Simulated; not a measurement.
# Simulated STM of Co monolayer on Ta(100), started antiferromagnetic, part 3 of 4

What would an STM show on Co monolayer on Ta(100), started antiferromagnetic at several biases?

Plane-wave DFT, PBE, built-in PAW (the session's first sound run).

So far. Step 2 (Relaxing the slab): The work function of the upper face is 4.36 eV.

### Step 3. Band densities for the images (continued)

Level of this step: plane-wave DFT, PBE, built-in PAW; Tersoff-Hamann images.

Table of spin polarisation of the vacuum states at 4 A by energy, zero at the Fermi level:

```tsv
energy (eV)	mean over the cell	over the first top atom	over the second top atom	over Co (atom 11)	over Ta (atom 9)
-1.90	-9.2e-7	3.8e-7	-3.3e-6	3.8e-7	-1.0e-6
-1.70	4.6e-7	-1.8e-6	-2.3e-6	-1.8e-6	1.4e-6
-1.50	-3.3e-6	2.3e-6	-1.3e-5	2.3e-6	-2.0e-6
-1.30	8.2e-7	-2.1e-6	2.2e-6	-2.1e-6	1.5e-6
-1.10	-2.6e-7	-1.3e-6	-4.1e-7	-1.3e-6	1.9e-7
-0.90	2.9e-6	5.9e-6	-4.2e-6	5.9e-6	4.4e-6
-0.70	-5.6e-7	2.5e-5	-3.6e-5	2.5e-5	1.4e-6
-0.50	7.0e-8	4.8e-6	-3.9e-6	4.8e-6	-1.5e-7
-0.30	-2.3e-6	-3.1e-6	-1.1e-6	-3.1e-6	-2.3e-6
-0.10	2.9e-6	4.3e-6	1.8e-6	4.3e-6	2.9e-6
-0.05	1.9e-5	2.4e-5	1.6e-5	2.4e-5	1.8e-5
0.05	-8.2e-7	4.3e-6	-6.1e-6	4.3e-6	-9.3e-7
0.10	4.7e-7	2.8e-6	-1.7e-6	2.8e-6	3.4e-7
0.30	-2.0e-6	-3.7e-6	-9.6e-7	-3.7e-6	-1.8e-6
0.50	4.1e-6	3.9e-6	6.6e-6	3.9e-6	3.2e-6
0.70	2.6e-7	-1.7e-6	-2.3e-6	-1.7e-6	2.5e-6
0.90	1.1e-6	-2.9e-6	5.4e-6	-2.9e-6	1.8e-6
1.10	-3.7e-7	-7.2e-6	4.2e-6	-7.2e-6	-2.9e-6
1.30	-3.1e-6	5.3e-6	-9.3e-6	5.3e-6	-4.1e-6
1.50	-3.5e-7	-8.8e-6	6.8e-6	-8.8e-6	1.8e-6
1.70	3.0e-7	-5.2e-6	5.7e-6	-5.2e-6	1.5e-7
1.90	-2.4e-6	-6.4e-6	-5.7e-6	-6.4e-6	1.6e-6
```

States from -0.1 to 0 eV. Table of planar mean of the window's density by height over the top atom:

```tsv
height over the top atom (Å)	planar mean of the window's density (e/Å³)
1.50	9.5e-4
1.75	6.0e-4
2.00	3.7e-4
2.25	2.2e-4
2.50	1.3e-4
2.75	8.0e-5
3.00	4.8e-5
3.25	2.8e-5
3.50	1.7e-5
3.75	9.7e-6
4.00	5.6e-6
4.25	3.2e-6
4.50	1.9e-6
4.75	1.1e-6
5.00	6.1e-7
5.25	3.5e-7
5.50	2.0e-7
5.75	1.1e-7
6.00	6.4e-8
6.25	3.6e-8
6.50	2.1e-8
6.75	1.2e-8
7.00	6.6e-9
```

Projected DOS per atom over height of the atomic layer and energy from the Fermi level. Layers: Ta2 Ta2 Ta2 Ta2 Ta2 Co2 from below.

Ten even steps from '_' (0.12 states/eV) to '@' (4.13 states/eV), each cell a mean:
```
..::::::..__
..::::::..__
..::::::::__
::__....::__
--......::__
--______..__
..______--::
--..__..::::
%%::..::..::
::....::::--
::..::--::==
==::--::..**
----==....@@
----::::::@@
::::..::--%%
__..__..::::
..::..::--::
--::::::::::
..........__
__........__
____......__
____________
```
Columns: height of the atomic layer (Å) from 8.5 to 16.2 (not evenly spaced); rows upwards: energy from the Fermi level (eV) from -4.97 to 3.85.

Band density in the ca plane at fractional y = 0.000, with atoms of Ta and Co within 0.2 Å of it.

Ten steps, logarithmic in the rise over the least value, from '0' (0.00 Å⁻³) to '9' (0.30 Å⁻³), each cell a mean:
```
01111233321222344431015885210000000000000000
11112333322222355432112443210000000000000000
11222222222222334332111221100000000000000000
22333222222222223333222111100000000000000000
34433321123332222233334211000000000000000000
33323321013232122222234211000000000000000000
33333321113332222223334211000000000000000000
23433221122332222233333211000000000000000000
12222222222222333332211111100000000000000000
11122233322222344432112222110000000000000000
01111333322222344431014664210000000000000000
01111232211222233320016995310000000000000000
```
Columns run along c (16.0 Å, from fractional 0.31 to 0.95 of the cell), rows up along a (4.7 Å). Atoms in or near the plane, at fractional coordinates: Ta at (0.34, 0.50), Ta at (0.41, 0.00), Ta at (0.47, 0.50), Ta at (0.54, 0.00), Ta at (0.61, 0.50), Co at (0.65, 0.00).

Band density in the ca plane at fractional y = 0.000, with atoms of Ta and Co within 0.2 Å of it.

Ten steps, logarithmic in the rise over the least value, from '0' (0.0 Å⁻³) to '9' (1.9 Å⁻³), each cell a mean:
```
00011232211112233321015885310000000000000000
00111222221122344321002332110000000000000000
11111111122222222221101111100000000000000000
12222211122222222222111110000000000000000000
23333211113332111122223210000000000000000000
33223311012221111112223100000000000000000000
33323311112332111122223210000000000000000000
22332211122332211222222110000000000000000000
11222111122222222222111111000000000000000000
01111222222122333321001221100000000000000000
00011232221122344431013664210000000000000000
00000132211111222320026996310000000000000000
```
Columns run along c (16.0 Å, from fractional 0.31 to 0.95 of the cell), rows up along a (4.7 Å). Atoms in or near the plane, at fractional coordinates: Ta at (0.34, 0.50), Ta at (0.41, 0.00), Ta at (0.47, 0.50), Ta at (0.54, 0.00), Ta at (0.61, 0.50), Co at (0.65, 0.00).

Band density in the ca plane at fractional y = 0.000, with atoms of Ta and Co within 0.2 Å of it.

Ten steps, logarithmic in the rise over the least value, from '0' (0.0 Å⁻³) to '9' (4.4 Å⁻³), each cell a mean:
```
00011232211111233320025885210000000000000000
00111222221112233321002332100000000000000000
11111111222222222221001111000000000000000000
12222111122222211221111100000000000000000000
23323211123333111122122100000000000000000000
33223321112222111111122100000000000000000000
33223221112332111112122100000000000000000000
22222211123332211122112100000000000000000000
11121111122222222221001110000000000000000000
01111222222122223221001221100000000000000000
00111232221112233320013564200000000000000000
00000122211111122220026996310000000000000000
```
Columns run along c (16.0 Å, from fractional 0.31 to 0.95 of the cell), rows up along a (4.7 Å). Atoms in or near the plane, at fractional coordinates: Ta at (0.34, 0.50), Ta at (0.41, 0.00), Ta at (0.47, 0.50), Ta at (0.54, 0.00), Ta at (0.61, 0.50), Co at (0.65, 0.00).

By hand: a state at energy E under a flat barrier decays with κ = 0.512 √(barrier in eV) Å⁻¹. For the window at +0.1 V the mean barrier is 4.32 − (+0.05) = 4.27 eV, so κ = 1.06 Å⁻¹ for states at the zone centre; the fit gives 1.05 Å⁻¹. The two agree.

Over the biases and setpoints the corrugation runs from 0.0067 to 0.25 Å.

### Step 4. Varying the input

A run with a changed input: it repeats the earlier run that gave the images with kpoints.mp_grid.grid from [14, 14, 1] to [3, 3, 1]; its output block differs too.

File input.yaml:

```yaml
crystal:
  lattice:
    - [4.6810468915, 0.0, 0.0]
    - [0.0, 4.6810468915, 0.0]
    - [0.0, 0.0, 25.0179882353]
  atoms:
    - { symbol: Ta, position: [0.0, 0.5, 0.3397555359] }
    - { symbol: Ta, position: [0.5, 0.0, 0.3397555359] }
    - { symbol: Ta, position: [0.0, 0.0, 0.4059079373] }
    - { symbol: Ta, position: [0.5, 0.5, 0.4059079373] }
    - { symbol: Ta, position: [0.0, 0.5, 0.4709690008] }
    - { symbol: Ta, position: [0.5, 0.0, 0.4709690008] }
    - { symbol: Ta, position: [0.0, 0.0, 0.5374818224] }
    - { symbol: Ta, position: [0.5, 0.5, 0.5374817987] }
    - { symbol: Ta, position: [0.0, 0.5, 0.6058220553] }
    - { symbol: Ta, position: [0.5, 0.0, 0.6058220553] }
    - { symbol: Co, position: [0.0, 0.0, 0.6483377899], spin: 3.0 }
    - { symbol: Co, position: [0.5, 0.5, 0.6483376438], spin: -3.0 }
magnetization:
  spin_polarized: true
kpoints:
  mp_grid: { grid: [3, 3, 1] }
hamiltonian:
  xc: pbe
scf:
  occupations: { method: fermi_dirac, width: 0.05 }
  convergence: { dr2_threshold: 1.0e-09 }
  n_extra_bands: 25
efield:
  axis: 3
  dipole_correction: true
  ramp_position: 0.97
  ramp_width: 0.06
output:
  band_densities: [{ e_range: [-0.5, 0] }, { e_range: [0, 0.5] }]
  write_potential: true
  write_density: true
  volumetric_format: npy
```

Command:

```bash
> dft run input.yaml --threads 4 --pin off --max-ram 6144MiB --backend cpu --events-out ev --progress --plain --runs-dir out
```

Numbers of over 12 decimals in the logs are rounded to 6 here.

The log of the run:

```text
[...]
Crystal: 12 atoms, lattice volume = 548.199 Å³
Basis set: ecut = 420 eV, 10715 PW (Γ)
Bands: 107, of which v1, the nominal top of the filled ones, is band 82 counted from 1 (81 counted from 0)
Symmetry: 8 space group operations
k-points: 3 of 9
[...]
Starting moments: Σ|m| = 6 μB on 2 of 12 sites
[...]
SCF iter   1: F=—  HF=-109575.881810 eV  |F-HF|=—  |Δ(HF+E_count)|=         —  Δρ=3.67e-2 (↑3.67e-2 ↓3.67e-2)  dr2=1.35e2  dr2_m=4.36e0  M=0.000 μB ∫|m|=4.137 μB  β_m=0.30  ethr=3.10e-3  p=-0.000 e·Å  D=-6.62e-7 V/Å  ΔV_dip=0.00 eV  dr2_dipole=1.18e1  V_vac-E_F(+/−)=7.34/7.34 eV  ⟨swp⟩=8.7  Hψ=2912  notcnv=0  defer=4
[...]
SCF iter  18: F=-109568.332666 eV  HF=-109568.332666 eV  |F-HF|=6.84e-10  |Δ(HF+E_count)|=   2.07e-9  Δρ=1.60e-7 (↑1.60e-7 ↓1.43e-7)  dr2=6.75e-10  dr2_m=7.22e-12  M=0.000 μB ∫|m|=1.603 μB  ethr=1.00e-12  p=-0.043 e·Å  D=-1.43e-2 V/Å  ΔV_dip=0.36 eV  dr2_dipole=1.05e-10  V_vac-E_F(+/−)=4.34/3.98 eV  ⟨swp⟩=15.2  Hψ=2659  notcnv=0
SCF 1 converged in 18 iterations: F = -109568.332666 eV  dr2 = 6.75e-10
[...]
SCF converged after 18 iterations
Magnetization: 0.0000 μB (82.0000 up, 82.0000 down)
Absolute magnetization: 1.6086 μB (∫|ρ↑−ρ↓|, with the PAW one-centre terms)
[...]
Per-site moments (μB) at R_I (Å): [(4.915527066757712e-7, 1.182449), (4.915527067669731e-7, 1.182449), (-0.0029901, 1.175983), (0.00299001, 1.175983), (2.5762168018649723e-7, 1.175983), (2.5762168032624147e-7, 1.175983), (0.00210054, 1.144025), (-0.0020987, 1.144023), (7.569186204809971e-8, 1.060487), (7.569186207046788e-8, 1.060487), (0.606549, 1.060488), (-0.606547, 1.060487)]
Free energy (F): -109568.332666 eV
[...]
Internal energy: -109568.195620 eV  (E = F + TS)
E sigma→0 (E₀):  -109568.264143 eV
Entropy (-TS):   -0.137045 eV (-11.420 meV/atom)
Fermi energy:    4.492215 eV
Dipole field:    D = -0.014283 V/Å  (p = -0.043271 e·Å, saw-weighted, corrected)
Work function:   Φ+ = 4.3390 eV   Φ− = 3.9816 eV
[...]
--- Band table (eV; the first three rows and the last of 6) ---
  k-point 0 ↑: bands = [... 78 lower, 4.3085, 4.3085, 4.3216, 4.8796, 4.8796, 4.9542, 4.9542, 5.2647, ... 21 higher]
  k-point 1 ↑: bands = [... 78 lower, 3.7034, 4.0312, 4.0649, 4.1220, 4.3614, 4.5486, 4.7244, 4.7635, ... 21 higher]
  k-point 2 ↑: bands = [... 78 lower, 4.2060, 4.3480, 4.4585, 4.5385, 4.5803, 4.6546, 4.7469, 4.9912, ... 21 higher]
  k-point 2 ↓: bands = [... 78 lower, 4.2060, 4.3480, 4.4585, 4.5385, 4.5803, 4.6546, 4.7469, 4.9912, ... 21 higher]
--- Band densities, each state counted as filled ---
  window                                       electrons  max residual (eV)  cut levels
  e_range: [-0.5, 0]                 3.666667 + 3.666667             2.1e-6           0
  e_range: [0, 0.5]                  4.888889 + 4.888889             9.2e-6           0
```

The job ended after 26 s (4 threads of Arm Neoverse V1, shared host; peak memory 1.5 GiB).

```tsv
quantity	this run	earlier run	difference
work function, upper face (eV)	4.339	4.322	0.017
work function, lower face (eV)	3.982	4.009	-0.028
dipole along the normal (e·Å)	-0.04327	-0.03783	-0.0054
decay constant at -0.5 V (Å⁻¹)	1.074	1.051	0.023
corrugation at -0.5 V, setpoint from 3 Å (Å)	0.2087	0.1433	0.065
corrugation at -0.5 V, setpoint from 3 Å, polarised tip (Å)	0.2553	0.1433	0.11
decay constant at +0.5 V (Å⁻¹)	1.084	1.089	-0.0049
corrugation at +0.5 V, setpoint from 3 Å (Å)	0.1110	0.1736	-0.063
```

What moves beyond 0.01 in its unit (for the dipole 0.5 % and 5e-5 e·Å, for corrugations under 0.1 Å a tenth of their size): dipole along the normal (-0.00544 e·Å), corrugation at -0.5 V, setpoint from 3 Å, polarised tip (+0.112 Å), corrugation at -0.5 V, setpoint from 3 Å (+0.0654 Å), corrugation at +0.5 V, setpoint from 3 Å (-0.0626 Å) and work function, lower face (-0.0278 eV), among others.

The change shows in the results, which are not taken further.

### Step 5. Varying the input: scf.algorithm = "density_mixing"

Another changed input: it repeats the earlier run that gave the images with scf.algorithm to density_mixing; its output block differs too.

input.yaml: that of step 4 with these lines changed.

```diff
@@ -21,3 +21,3 @@
 kpoints:
-  mp_grid: { grid: [3, 3, 1] }
+  mp_grid: { grid: [14, 14, 1] }
 hamiltonian:
@@ -28,2 +28,3 @@
   n_extra_bands: 25
+  algorithm: density_mixing
 efield:
```

The log of the run:

```text
[...]
Crystal: 12 atoms, lattice volume = 548.199 Å³
Basis set: ecut = 420 eV, 10715 PW (Γ)
Bands: 107, of which v1, the nominal top of the filled ones, is band 82 counted from 1 (81 counted from 0)
Symmetry: 8 space group operations
k-points: 36 of 196
[...]
Starting moments: Σ|m| = 6 μB on 2 of 12 sites
[...]
SCF iter   1: F=—  HF=-109576.212972 eV  |F-HF|=—  |Δ(HF+E_count)|=         —  Δρ=4.02e-2 (↑4.02e-2 ↓4.02e-2)  dr2=1.27e2  dr2_m=5.70e0  M=0.000 μB ∫|m|=3.776 μB  β_m=0.30  ethr=3.10e-3  p=-0.000 e·Å  D=-6.62e-7 V/Å  ΔV_dip=0.00 eV  dr2_dipole=7.70e0  V_vac-E_F(+/−)=7.44/7.44 eV  ⟨swp⟩=9.0  Hψ=37976  notcnv=0  defer=155
[...]
SCF iter  21: F=-109568.482676 eV  HF=-109568.482676 eV  |F-HF|=2.91e-10  |Δ(HF+E_count)|=  1.31e-10  Δρ=9.47e-8 (↑9.47e-8 ↓6.03e-8)  dr2=1.28e-10  dr2_m=6.36e-12  M=-0.000 μB ∫|m|=0.000 μB  ethr=1.00e-12  p=-0.038 e·Å  D=-1.25e-2 V/Å  ΔV_dip=0.31 eV  dr2_dipole=2.38e-11  V_vac-E_F(+/−)=4.32/4.01 eV  ⟨swp⟩=13.8  Hψ=32385  notcnv=0
SCF 1 converged in 21 iterations: F = -109568.482676 eV  dr2 = 1.28e-10
[...]
SCF converged after 21 iterations
Magnetization: -0.0000 μB (82.0000 up, 82.0000 down)
Absolute magnetization: 0.0000 μB (∫|ρ↑−ρ↓|, with the PAW one-centre terms)
[...]
Per-site moments (μB) at R_I (Å): [(1.2043110532324592e-8, 1.182449), (1.204311053526521e-8, 1.182449), (6.255894248572578e-8, 1.175983), (-2.094769559083548e-8, 1.175983), (8.303620005603584e-8, 1.175983), (8.30361997642667e-8, 1.175983), (1.7571448939339093e-6, 1.144025), (-1.943542146089387e-6, 1.144023), (6.102709688799892e-7, 1.060487), (6.102709687114697e-7, 1.060487), (2.614647440284185e-6, 1.060488), (-1.3476902643798305e-5, 1.060487)]
Free energy (F): -109568.482676 eV
[...]
Internal energy: -109568.372560 eV  (E = F + TS)
E sigma→0 (E₀):  -109568.427618 eV
Entropy (-TS):   -0.110116 eV (-9.176 meV/atom)
Fermi energy:    4.460235 eV
Dipole field:    D = -0.012487 V/Å  (p = -0.037829 e·Å, saw-weighted, corrected)
Work function:   Φ+ = 4.3218 eV   Φ− = 4.0094 eV
[...]
--- Band table (eV; the first three rows and the last of 72) ---
  k-point 0 ↑: bands = [... 78 lower, 4.3350, 4.3350, 4.3762, 4.9500, 4.9500, 4.9768, 4.9768, 5.3188, ... 21 higher]
  k-point 1 ↑: bands = [... 78 lower, 4.2355, 4.3323, 4.3565, 4.8541, 4.8949, 4.9678, 4.9781, 5.3923, ... 21 higher]
  k-point 2 ↑: bands = [... 78 lower, 4.1484, 4.2729, 4.2798, 4.6806, 4.7066, 4.9280, 4.9701, 5.1636, ... 21 higher]
  k-point 35 ↓: bands = [... 78 lower, 4.4670, 4.4670, 4.5476, 4.5476, 4.7856, 4.7856, 4.8058, 4.8058, ... 21 higher]
--- Band densities, each state counted as filled ---
  window                                       electrons  max residual (eV)  cut levels
  e_range: [-0.5, 0]                 3.892857 + 3.892857             3.1e-6           0
  e_range: [0, 0.5]                  4.112245 + 4.112245             2.7e-4           0
```

The job ended after 19 min (4 threads; peak memory 4.4 GiB).

(Part 3 of 4 ends here.)

[Logs are printed without paths, hosts, clocks, repeated set-up lines and the standing remarks that a program may print on its own settings, such as how far it seeks lower states.]

[Hosts, paths, dates, database ids (printed as entryN), source tags and the programs' standing remarks are cut or masked in the printed files.]
